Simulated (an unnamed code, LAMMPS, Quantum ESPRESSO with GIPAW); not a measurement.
# What 11B and 7Li NMR sees in a model borosilicate glass

The model is a borosilicate glass of 29 atoms, Si7B2Li2O18, relaxed by DFT.

| atom | surroundings | further | mean bond (Å) | bridge angle (°) |
| --- | --- | --- | --- | --- |
| B8 | B[3] | next 3 Si | 1.376 | 136 |
| B9 | B[3] | next 2 Si | 1.389 | 126 |
| Li10 | Li[3] | - | 2.141 | - |
| Li11 | Li[4] | - | 2.150 | - |

**Question.** What NMR parameters does DFT with PBE give for these sites (GIPAW shieldings, PAW field gradients)?

To turn shieldings into shifts, lines fitted to measured solids are used. 11B: δ = (94.1 − σ) / 0.982, zero at BF3·OEt2, fitted to 4 measured sites in BN, Ca(BH4)2, CaB2Si2O8 and Na2Al2B2O7, with a scatter of 0.19 ppm (standard error over the points kept); 7Li: δ = (88.02 − σ), zero at aqueous Li+, fitted to 7 measured sites in Li2CO3, Li2O, Li2S, Li2Si2O5, Li3PO4, LiF and SrLi2SiO4, with a scatter of 0.56 ppm (standard error over the points kept). Those crystals were relaxed in atoms and cell by the unnamed code on the PAW set used for this model (soft_1). The σ that goes into the lines is σ_iso plus the shape term of a spherical sample, 6.7 ppm here. NaBH4 (an ordered model of a disordered phase, 8 ppm off the line) was left out of the boron fit. Of the shifts, all of 7Li (fitted from -0.65 to 2.8 ppm) lie beyond the fitted range, where the error can exceed the scatter.

σ_iso holds no macroscopic shape term. C_Q is for 11B and 7Li.

| atom | σ_iso (ppm) | span (ppm) | δ_iso (ppm) | C_Q (MHz) | η_Q |
| --- | --- | --- | --- | --- | --- |
| B8 | 74.9 | 14.7 | 12.7 | 2.48 | 0.19 |
| B9 | 71.1 | 63.8 | 16.6 | 2.22 | 0.72 |
| Li10 | 83.14 | 17.5 | -1.78 | 0.465 | 0.21 |
| Li11 | 82.72 | 16.4 | -1.36 | 0.458 | 0.31 |

The shares of structural units belong to this one small cell, cooled at 100 K/ps, and are not those of a real glass; strain and the lack of motion tend to raise C_Q of tetrahedral and modifier sites. The k mesh (2×2×2, shifted) is coarse and was not converged for this cell.

Wall times in the study that this comes from, which may hold more runs than are used here (PBE, Li2Si7B2O18, 29 atoms, k-mesh 2×2×2), on shared hosts:

| program | run | cutoff | hardware | wall time |
| --- | --- | --- | --- | --- |
| unnamed code | SCF and fields at the nuclei | 420 eV | 4 threads of Arm Neoverse V1 | 11 s |

Each time is that of one step. Some steps read the files of earlier runs, which need not all be listed here.

[Hosts, paths, dates, database ids (printed as entryN), source tags and the programs' standing remarks are cut or masked in the printed files.]

[Where a shifted k mesh is named, it is that of the shielding runs; field gradients and relaxations by the unnamed code can have run on the unshifted mesh.]

[This study's Quantum ESPRESSO runs used a patched development version (8.0dev).]
